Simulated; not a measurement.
# Al(111) + 1 ML N (hollow) / vacuum / Al(111): current against voltage, part 2 of 2

Wanted: I(V), the biased transmission and the potential profile of Al(111) + 1 ML N (hollow) / vacuum / Al(111).

unnamed code; plane-wave DFT, PBE, PAW files; relaxation of a short slab with its outermost layers held (the session's first sound run).

So far. Step 2 (Relaxation of a short slab): The largest force component on a free atom ends at 0.0085 eV/Å, under the tolerance of 0.03, after 7 steps.

### 3. Current against voltage

Bulk layers are now laid under and over the relaxed middle, so that the leads repeat exactly. The density is solved on a 8×8 mesh with one point along the slab's normal, since vacuum closes the cell; the transmission takes a finer 18×18 mesh, because tunnelling weighs small parts of the zone. The current is taken at 300 K, and the energy step of 0.036 eV resolves that Fermi function; the density is filled with the wider smearing of 0.1 eV, which the coarser mesh needs. The outer part of each lead acts as a reservoir. Both signs of the bias are run because the two electrodes differ.

This step: plane-wave DFT, PBE, PAW files; density and current solved under bias between two reservoirs (Landauer), middle relaxed in a short slab, bulk layers laid on.

System of this step: Al(111) + 1 ML N (hollow) / vacuum / Al(111). The cell holds 28 atoms: 27 Al and 1 N. Its edges and angles: a = 2.862 Å, b = 2.862 Å, c = 78.325 Å, α = 90.0°, β = 90.0°, γ = 120.0°. It derives from Al. Regions: left lead, 15 atoms (14 Al and 1 N); right lead, 13 atoms (13 Al). Vacuum lies along c.

The input, input.yaml:

```yaml
crystal:
  lattice:
    - [2.862347037, 0.0, 0.0]
    - [-1.4311735185, 2.4788652485, 0.0]
    - [0.0, 0.0, 78.3250797424]
  atoms:
    - { symbol: Al, position: [0.6666666667, 0.3333333333, 0.0893711187] }
    - { symbol: Al, position: [0.0, 0.0, 0.119209538] }
    - { symbol: Al, position: [0.3333333333, 0.6666666667, 0.1490479573] }
    - { symbol: Al, position: [0.6666666667, 0.3333333333, 0.1788863765] }
    - { symbol: Al, position: [0.0, 0.0, 0.2087247958] }
    - { symbol: Al, position: [0.3333333333, 0.6666666667, 0.2385632151] }
    - { symbol: Al, position: [0.6666666667, 0.3333333333, 0.2684016344] }
    - { symbol: Al, position: [0.0, 0.0, 0.2982400536] }
    - { symbol: Al, position: [0.3333333333, 0.6666666667, 0.3280784729] }
    - { symbol: Al, position: [0.6666666667, 0.3333333333, 0.3579168922] }
    - { symbol: Al, position: [0.0, 0.0, 0.3877553115] }
    - { symbol: Al, position: [0.3333333333, 0.6666666667, 0.4175937307] }
    - { symbol: Al, position: [0.6666666667, 0.3333333333, 0.4478259519] }
    - { symbol: Al, position: [0.0, 0.0, 0.4810146644] }
    - { symbol: "N", position: [0.6666666667, 0.3333333333, 0.4854057412] }
    - { symbol: Al, position: [0.0, 0.0, 0.5519422715] }
    - { symbol: Al, position: [0.3333333333, 0.6666666667, 0.5824062693] }
    - { symbol: Al, position: [0.6666666667, 0.3333333333, 0.6122446885] }
    - { symbol: Al, position: [0.0, 0.0, 0.6420831078] }
    - { symbol: Al, position: [0.3333333333, 0.6666666667, 0.6719215271] }
    - { symbol: Al, position: [0.6666666667, 0.3333333333, 0.7017599464] }
    - { symbol: Al, position: [0.0, 0.0, 0.7315983656] }
    - { symbol: Al, position: [0.3333333333, 0.6666666667, 0.7614367849] }
    - { symbol: Al, position: [0.6666666667, 0.3333333333, 0.7912752042] }
    - { symbol: Al, position: [0.0, 0.0, 0.8211136235] }
    - { symbol: Al, position: [0.3333333333, 0.6666666667, 0.8509520427] }
    - { symbol: Al, position: [0.6666666667, 0.3333333333, 0.880790462] }
    - { symbol: Al, position: [0.0, 0.0, 0.9106288813] }
kpoints:
  mp_grid: { grid: [8, 8, 1] }
hamiltonian:
  xc: pbe
scf:
  occupations: { method: fermi_dirac, width: 0.1 }
  max_iter: 80
output:
  current_voltage:
    leads: [[4, 5], [22, 23]]
    bias: [0.5, -0.5, 1.0, -1.0]
    kmesh: [18, 18]
    de: 0.036
    electrode_ends: [14, 15]
  write_potential: true
  write_density: true
  volumetric_format: npy
  elf: true
```

Started as:

```
$ dft run input.yaml --threads 8 --pin off --max-ram 14336MiB --backend cpu --events-out ev --progress --plain --runs-dir out
```

Numbers of over 12 decimals in the logs are rounded to 6 here.

The log of the run:

```text
[...]
Crystal: 28 atoms, lattice volume = 555.746 Å³
Basis set: ecut = 420 eV, 10905 PW (Γ)
Bands: 71, of which v1, the nominal top of the filled ones, is band 43 counted from 1 (42 counted from 0)
Symmetry: 6 space group operations
[...]
k-points: 10 of 64 (time reversal used)
[...]
SCF iter   1: F=—  HF=-14897.176813 eV  |F-HF|=—  |Δ(HF+E_count)|=         —  Δρ=1.01e-2  dr2=5.52e2  ethr=1.77e-3  ⟨swp⟩=11.8  Hψ=4750  notcnv=0  defer=37
[...]
SCF iter   7: F=-14896.074901 eV  HF=-14896.074901 eV  |F-HF|=5.46e-8  |Δ(HF+E_count)|=   4.60e-8  Δρ=1.95e-6  dr2=8.05e-8  ethr=1.16e-10  ⟨swp⟩=46.9  Hψ=5658  notcnv=0
SCF 1 converged in 7 iterations: F = -14896.074901 eV  dr2 = 8.05e-8
[...]
bias +0 V, iteration  1: dr2 4.68e-2 eV, mean Fermi level 5.6577 eV
bias +0 V, iteration  2: dr2 3.91e-4 eV, mean Fermi level 5.6599 eV
bias +0 V, iteration  3: dr2 3.46e-5 eV, mean Fermi level 5.6598 eV
bias +0 V, iteration  4: dr2 1.11e-6 eV, mean Fermi level 5.6598 eV
bias +0 V, iteration  5: dr2 5.05e-8 eV, mean Fermi level 5.6598 eV
bias +0.5 V, iteration  1: dr2 2.01e2 eV, mean Fermi level 5.6466 eV
bias +0.5 V, iteration  2: dr2 6.33e0 eV, mean Fermi level 5.6518 eV
bias +0.5 V, iteration  3: dr2 3.76e-2 eV, mean Fermi level 5.6548 eV
bias +0.5 V, iteration  4: dr2 2.84e-4 eV, mean Fermi level 5.6546 eV
bias +0.5 V, iteration  5: dr2 1.10e-4 eV, mean Fermi level 5.6547 eV
bias +0.5 V, iteration  6: dr2 2.43e-5 eV, mean Fermi level 5.6543 eV
bias +0.5 V, iteration  7: dr2 5.08e-6 eV, mean Fermi level 5.6544 eV
bias +0.5 V, iteration  8: dr2 6.80e-7 eV, mean Fermi level 5.6545 eV
bias +0.5 V, iteration  9: dr2 5.85e-8 eV, mean Fermi level 5.6546 eV
bias -0.5 V, iteration  1: dr2 5.62e-4 eV, mean Fermi level 5.6645 eV
bias -0.5 V, iteration  2: dr2 2.96e-5 eV, mean Fermi level 5.6665 eV
bias -0.5 V, iteration  3: dr2 1.71e-6 eV, mean Fermi level 5.6667 eV
bias -0.5 V, iteration  4: dr2 2.34e-7 eV, mean Fermi level 5.6668 eV
bias -0.5 V, iteration  5: dr2 2.52e-8 eV, mean Fermi level 5.6669 eV
bias +1 V, iteration  1: dr2 2.17e-3 eV, mean Fermi level 5.6445 eV
bias +1 V, iteration  2: dr2 3.98e-5 eV, mean Fermi level 5.6469 eV
bias +1 V, iteration  3: dr2 8.61e-6 eV, mean Fermi level 5.6476 eV
bias +1 V, iteration  4: dr2 6.41e-7 eV, mean Fermi level 5.6479 eV
bias +1 V, iteration  5: dr2 7.81e-8 eV, mean Fermi level 5.6480 eV
bias -1 V, iteration  1: dr2 2.21e-3 eV, mean Fermi level 5.6704 eV
bias -1 V, iteration  2: dr2 6.04e-5 eV, mean Fermi level 5.6720 eV
bias -1 V, iteration  3: dr2 7.05e-6 eV, mean Fermi level 5.6726 eV
bias -1 V, iteration  4: dr2 3.25e-7 eV, mean Fermi level 5.6729 eV
bias -1 V, iteration  5: dr2 4.96e-8 eV, mean Fermi level 5.6729 eV
transmission: 161 of 1517 steps passed
transmission: 309 of 1517 steps passed
[...]
transmission: 1517 of 1517 steps passed
[...]
SCF converged after 7 iterations
Free energy (F): -14896.074901 eV
[...]
Internal energy: -14895.712452 eV  (E = F + TS)
E sigma→0 (E₀):  -14895.893677 eV
Entropy (-TS):   -0.362449 eV (-12.945 meV/atom)
Fermi energy:    5.662011 eV
[...]
--- Band table (eV; the first three rows and the last of 10) ---
  k-point 0: bands = [... 39 lower, 5.8460, 6.8527, 6.9433, 7.9098, 8.0355, 8.8407, 9.0354, 9.4784, ... 24 higher]
  k-point 1: bands = [... 39 lower, 6.1866, 7.1926, 7.2756, 8.2459, 8.3592, 9.1797, 9.3560, 9.8240, ... 24 higher]
  k-point 2: bands = [... 39 lower, 6.9515, 7.5113, 7.5307, 7.8690, 7.8889, 8.1020, 8.1060, 8.2530, ... 24 higher]
  k-point 9: bands = [... 39 lower, 4.4028, 4.5278, 4.5287, 4.6366, 4.6499, 4.7012, 4.7055, 4.9156, ... 24 higher]
--- Current–voltage curve ---
  leads      : [4, 5] from 7.00 to 32.71 and [22, 23] from 45.62 to 71.33 Å, reservoirs outside 23.36 and 54.97
  electrodes : end at 38.02 and 43.23 Å
  density    : 112 bands, filled at a thermal energy of 1.000e-1 eV; current at 300 K
  bias (V)   current (A)   every other point   every other energy   edges, levels   drop (V)   electrons moved   misfit (meV)   iterations
        +0      0.0000e0            0.0000e0             0.0000e0        0.0000e0     +0.000            0.00e0           21.1   5
      +0.5     2.2446e-7           2.2612e-7            2.2447e-7      2.8582e-10     +0.497           6.63e-3           20.1   9
      -0.5    -1.9858e-7          -1.9733e-7           -1.9864e-7      7.9377e-11     -0.497          -6.66e-3           21.2   5
        +1     4.7874e-7           4.7898e-7            4.7900e-7      8.3709e-12     +0.993           1.32e-2           20.2   5
        -1    -3.7632e-7          -3.7407e-7           -3.7665e-7      2.8890e-12     -0.994          -1.33e-2           21.3   5
  At 0 V the conductance is 4.5960e-7 S, 6.4775e12 S/m².
```

Elapsed: 2.2 min, on 8 threads of Intel Xeon Platinum 8488C (Sapphire Rapids), shared host; peak memory 2.7 GiB.

The column dr2 measures how far the density is from self-consistency, as an energy; F and HF (Harris–Foulkes) agree once it is small.

This step gave:

```
free energy                               : -14896.0749 eV
energy at zero smearing                   : -14895.8937 eV
Fermi energy                              : 5.662 eV
conductance at 0 V                        : 6.48e12 S/m²
conductance at 0 V per cell               : 0.005932 G₀
current at 0.5 V                          : 2.24e-7 A
voltage drop at 0.5 V                     : 0.4967 V
current at -0.5 V                         : -1.99e-7 A
voltage drop at -0.5 V                    : -0.4970 V
current at 1 V                            : 4.79e-7 A
voltage drop at 1 V                       : 0.9935 V
current at -1 V                           : -3.76e-7 A
voltage drop at -1 V                      : -0.9943 V
cell area                                 : 7.095 Å²
I/V at the lowest positive bias, per cell : 0.005794 G₀
```

Cell area 7.095 Å². Current through one cell, I against bias:

```csv
bias (V),"current through one cell, I (nA)"
-1.000,-376
-0.500,-199
0.000,0
0.500,224
1.000,479
```

Curves for up to five of the biases; the window between the two Fermi levels is ±V/2. Transmission per spin, zone mean against energy, zero at the mean Fermi level; read off at these points:

```csv
energy (eV),0 V,0.5 V,-0.5 V,1 V,-1 V
-0.792,-,-,-,0.00474,0.00343
-0.720,-,-,-,0.00452,0.00355
-0.648,-,-,-,0.00470,0.00354
-0.540,-,0.00460,0.00425,0.00486,0.00365
-0.468,-,0.00459,0.00456,0.00507,0.00384
-0.396,-,0.00474,0.00439,0.00510,0.00399
-0.324,-,0.00493,0.00441,0.00519,0.00410
-0.252,0.00476,0.00506,0.00489,0.00534,0.00429
-0.144,0.00490,0.00541,0.00476,0.00564,0.00452
-0.072,0.00504,0.00550,0.00701,0.00590,0.00462
0.000,0.00521,0.00583,0.00491,0.00603,0.00509
0.036,0.0224,0.00578,0.00508,0.00613,0.00496
0.072,0.00541,0.00590,0.00512,0.00631,0.00490
0.144,0.00564,0.00590,0.00525,0.00653,0.00509
0.252,0.00584,0.00616,0.00552,0.00699,0.00522
0.324,-,0.00648,0.00570,0.00688,0.00538
0.396,-,0.00669,0.00595,0.00698,0.00558
0.468,-,0.00697,0.00614,0.00715,0.00577
0.540,-,0.00726,0.00640,0.00779,0.00615
0.648,-,-,-,0.00793,0.00636
0.720,-,-,-,0.00809,0.00660
0.792,-,-,-,0.00867,0.00694
```

Table of open channels of the leads at 0 V, zone mean by energy, zero at the Fermi level:

```csv
energy (eV),channels left,channels right
-0.288,1.28,1.28
-0.252,1.28,1.28
-0.216,1.28,1.28
-0.180,1.28,1.28
-0.144,1.35,1.35
-0.108,1.32,1.32
-0.072,1.32,1.32
-0.036,1.32,1.32
0.000,1.34,1.34
0.036,1.37,1.37
0.072,1.37,1.37
0.108,1.37,1.37
0.144,1.37,1.37
0.180,1.30,1.30
0.216,1.37,1.37
0.252,1.37,1.37
0.288,1.41,1.43
```

Hartree potential energy less that at 0 V, planar mean against z:

```csv
z (Å),0.5 V (eV),-0.5 V (eV),1 V (eV),-1 V (eV)
0,-0.0162,-0.00163,-0.0226,0.00324
5,0.222,-0.232,0.445,-0.459
10,0.245,-0.242,0.488,-0.485
15,0.244,-0.244,0.487,-0.488
20,0.244,-0.238,0.486,-0.478
25,0.244,-0.242,0.487,-0.485
30,0.244,-0.243,0.487,-0.487
35,0.243,-0.242,0.485,-0.484
40,0.0450,-0.0388,0.0916,-0.0751
45,-0.254,0.256,-0.509,0.511
50,-0.255,0.257,-0.511,0.513
55,-0.252,0.256,-0.505,0.512
60,-0.254,0.257,-0.510,0.513
65,-0.256,0.257,-0.513,0.513
70,-0.253,0.257,-0.509,0.513
75,-0.178,0.161,-0.343,0.324
```

Electrostatic potential energy in the ca plane at fractional y = 0.333, with atoms of Al and N within 0.2 Å of it. With pseudopotentials it is smooth inside the atoms' cores, unlike the true potential.

Ten even steps from '0' (-14 eV) to '9' (11 eV), each cell a mean:
```
76678876667752002678752379999999998766678876
87788887788731330478720028999999999887888887
88888888888721550378700018999999999888888888
77788887778731220478720039999999998877788887
65578876567763113688753479999999998765678765
53357763246776567887533689999999987632467753
42247752136787777887422579999999987521367641
53357764346776556787544689999999987643467753
```
Columns run along c (16.0 Å, from fractional 0.38 to 0.59 of the cell; values clipped at the 3rd and 97th percentile), rows up along a (2.9 Å). Atoms in or near the plane, at fractional coordinates: Al at (0.45, 0.67), N at (0.49, 0.67).

Valence density in the ca plane at fractional y = 0.333, with atoms of Al and N within 0.2 Å of it. It is the smooth field of the valence electrons, not physical close to the nuclei.

Ten steps, logarithmic in the rise over the least value, from '0' (0.0 e/Å³) to '9' (3.5 e/Å³), each cell a mean:
```
44433334444343333333568764200000012344333334
44333333344443223334589985200000012334333333
43333333334443223334689985210000012333333333
44333333444443223334579975200000012334333333
44433334444344333333467763100000012344433334
44444444443334443333445542100000012344443444
44444444443333443333344432100000012344444444
44444344443334443333455542100000012344433344
```
Columns run along c (16.0 Å, from fractional 0.38 to 0.59 of the cell), rows up along a (2.9 Å). Atoms in or near the plane, at fractional coordinates: Al at (0.45, 0.67), N at (0.49, 0.67).

ELF in the ca plane at fractional y = 0.333, with atoms of Al and N within 0.2 Å of it. It is the smooth field of the valence electrons, not physical close to the nuclei.

Ten even steps from '0' (0.00) to '9' (0.85), each cell a mean:
```
77654456776664346534699997410000246887644566
76643345677762112544786698520000246787533346
66542235667761221544772388630000146777532345
77643345677762113534787898520000246787533356
77665556776665456533689986310000247887654566
66666666666556787532356642100000257887666676
55677776556546787532111211000000257876666776
66666666666556787533467753100000257887666676
```
Columns run along c (16.0 Å, from fractional 0.38 to 0.59 of the cell), rows up along a (2.9 Å). Atoms in or near the plane, at fractional coordinates: Al at (0.45, 0.67), N at (0.49, 0.67).

The biased cycles converged, and the potential of a lead differs from one period to the next by at most 21 meV, within some hundredths of an eV as wanted.

By hand: at 1 V the transmission averages 0.00617 per spin between −V/2 and V/2, so I ≈ G0 T V = 7.748×10⁻⁵ S × 0.00617 × 1 V = 4.8e-7 A, against 4.8e-7 A from the program's sum.

### 4. Differences of the sweep

This step: plane-wave DFT, PBE, PAW files; density and current solved under bias between two reservoirs (Landauer), differences of the sweep.

dI/dV by differences against bias:

```csv
bias (V),dI/dV by differences (G0 a cell)
-0.750,0.00459
-0.250,0.00513
0.250,0.00579
0.750,0.00656
```

Rectification, by row:

```csv
|V| (V),I(+V) / |I(-V)|
0.5,1.13
1,1.272
```

### 5. Results

| Property | Result |
| --- | --- |
| conductance at 0 V | 6.5e12 S/m² |
| current density at -1 V | -5.30e12 A/m² |
| current density at -0.5 V | -2.80e12 A/m² |
| current density at 0.5 V | 3.16e12 A/m² |
| current density at 1 V | 6.75e12 A/m² |
| voltage drop at 1 V | 0.993 V |

**Reading.** The junction passes 6.7e12 A/m² at 1 V and has a conductance of 6.5e12 S/m² at 0 V. With 0.0059 G0 per surface cell the junction is in the tunnelling regime. 99.3 % of the bias falls between the cuts in the two leads at 1 V, the rest at the reservoirs. From 0.5 to 1 V in size, I/V changes by a factor of 1.1 on the positive branch (near linear) and 0.95 on the negative one (near linear). At ±1 V the current is 1.3 times larger when the lower lead has the higher Fermi level, and the half mesh gives the same sense (1.3). On every other k-point the current differs by up to 0.74 % (at 0.5 V), a sign, though no proof, that the mesh serves. After relaxation the N layer stands 0.34 Å over the lower face and 5.2 Å under the upper one. A full monolayer in a 1×1 cell is an idealisation; many of these adsorbates order at lower coverage.

[Logs are printed without paths, hosts, clocks, repeated set-up lines and the standing remarks that a program may print on its own settings, such as how far it seeks lower states.]

[Hosts, paths, dates, database ids (printed as entryN), source tags and the programs' standing remarks are cut or masked in the printed files.]
